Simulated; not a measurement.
Records of electronic-structure calculations. Some values are withheld and marked by numbers in brackets.

```xyz
5
Lattice="4.937 0.000 0.000 0.000 4.937 0.000 0.000 0.000 4.937" Properties=species:S:1:pos:R:3 pbc="T T T" subject="Lattice dynamics of SrLiBr3 (built on the sites of a database entry of BaLiF3)" method="DFT LDA, scalar-relativistic, plane waves, norm-conserving pseudopotentials" program="unnamed code" settings_of_one_run="cutoff 1006.82 eV, 4×4×4 k-mesh, 2×2×2 q-mesh, fixed occupations" cost="2 runs, 2.6 min in all on 8 threads of Intel Xeon Platinum 8488C (Sapphire Rapids), shared host (the runs of this entry)" notes="The structure was built from a prototype and need not be the compound’s stable phase. The program’s warnings: vibrations at or below zero. The starting cell was built on a prototype and not taken from a measurement, so the phase need not exist. With the field response the log warns that the k mesh is coarse for the force constants too, so the frequencies may not be converged. These are harmonic frequencies at zero temperature: anharmonic shifts, linewidths and thermal expansion are left out." space_group_within_0p01_a="Pm-3m" volume_per_atom="24.1 Å³" gap_on_the_k_mesh="2.68 eV" highest_optical_mode_at_the_zone_centre_no_lo_to_term="[1]" top_of_the_zone_centre_spectrum_with_the_field="376 cm⁻¹" lowest_optical_zone_centre_mode="-58.4 cm⁻¹" mean_high_frequency_dielectric_constant="4.16" largest_born_charge_third_of_the_trace="2.95 e" lowest_mode_on_the_q_mesh_acoustic_modes_at_gamma_apart="-84.9 cm⁻¹" highest_frequency_on_the_path_or_at_a_solved_wavevector="380 cm⁻¹" imaginary_modes_on_the_2x2x2_q_mesh="yes"
Sr    0.000    0.000    0.000
Li    2.469    2.469    2.469
Br    0.000    2.469    2.469
Br    2.469    2.469    0.000
Br    2.469    0.000    2.469
```

**Question.** What are the withheld values?

[1] highest optical mode at the zone centre (no LO-TO term) (SrLiBr3 (built on the sites of a database entry of BaLiF3)): 347 cm⁻¹. Without the field, the optical modes at Γ span -58 to 347 cm⁻¹ (negative means imaginary).

[Logs are printed without paths, hosts, clocks, repeated set-up lines and the standing remarks that a program may print on its own settings, such as how far it seeks lower states.]

[Hosts, paths, dates, database ids (printed as entryN), source tags and the programs' standing remarks are cut or masked in the printed files.]
